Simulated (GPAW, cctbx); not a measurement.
# Reading charge transfer from structure factors

NbIr3, Pm-3m (no. 221), a = 3.9172 Å, b = 3.9172 Å, c = 3.9172 Å, α = 90.00°, β = 90.00°, γ = 90.00°.

| atom | mult. | x | y | z |
| --- | --- | --- | --- | --- |
| Ir1 | 3 | 0 | 1/2 | 1/2 |
| Nb1 | 1 | 0 | 0 | 0 |

The structure was built from the Cu3Au structure type, with a starting volume within about 10 % of a database entry's, and then relaxed; it need not be the stable form.

Absolute values of the static structure factors of the conventional cell from DFT (PBE, GPAW) against free spherical atoms, in electrons:

| hkl | d (Å) | free atoms | crystal |
| --- | --- | --- | --- |
| 010 | 3.917 | 34.75 | 34.96 |
| 011 | 2.770 | 33.39 | 33.68 |
| 111 | 2.262 | 221.70 | 221.25 |
| 020 | 1.959 | 212.37 | 211.91 |
| 021 | 1.752 | 30.41 | 30.45 |
| 121 | 1.599 | 29.63 | 29.52 |
| 022 | 1.385 | 186.34 | 186.44 |
| 122 | 1.306 | 27.62 | 27.44 |
| 030 | 1.306 | 27.62 | 27.51 |
| 031 | 1.239 | 27.03 | 27.01 |

**Question.** Which way does charge move, and which reflections show it best?

Project each element's phase sum on the total phase. |F| rises if density moves to atoms that scatter in phase and falls if it moves to atoms that scatter against it; the rule is for low angles, since changes of shape take over beyond. Where all elements are in phase the terms compete, and the compactness of the donor's and the acceptor's density matters too.

| hkl | Ir in phase | Nb in phase | change (e) | (%) |
| --- | --- | --- | --- | --- |
| 010 | +1.0 | -1.0 | +0.21 | +0.6 |
| 011 | +1.0 | -1.0 | +0.29 | +0.9 |
| 111 | +3.0 | +1.0 | -0.45 | -0.2 |
| 020 | +3.0 | +1.0 | -0.46 | -0.2 |
| 021 | +1.0 | -1.0 | +0.04 | +0.1 |
| 121 | +1.0 | -1.0 | -0.11 | -0.4 |
| 022 | +3.0 | +1.0 | +0.09 | 0.0 |
| 122 | +1.0 | -1.0 | -0.18 | -0.6 |

Low-angle reflections that set elements apart and change by more than 0.05 e: 010 and 011 (021 hardly moves and tells little). The signs fit a gain of density on Ir and a loss on Nb. The best witness is 011, +0.9 %, where Ir enters with +1.0. The real-space density agrees: Voronoi charges Ir -0.13, Nb +0.40 e. The shortest bond, Ir–Ir, has Δρ = +0.04 e/Å³ at its midpoint.

Measured cost of the runs behind these results (NbIr3), on shared hosts:

| program | run | level | atoms | k-mesh | cutoff | hardware | wall time |
| --- | --- | --- | --- | --- | --- | --- | --- |
| GPAW | relaxation | PBE | 4 | 5×5×5 | 570 eV | 4 MPI ranks of Arm Neoverse N1 | 41 s |
| GPAW | SCF and density | PBE | 4 | 6×6×6 | 450 eV | 4 MPI ranks of Arm Neoverse N1 | 18 s |
| cctbx | structure factors | – | – | – | – | 1 thread of Arm Neoverse N1 | 0.43 s |

Each time is that of one step. Some steps read the files of earlier runs, which need not all be listed here.
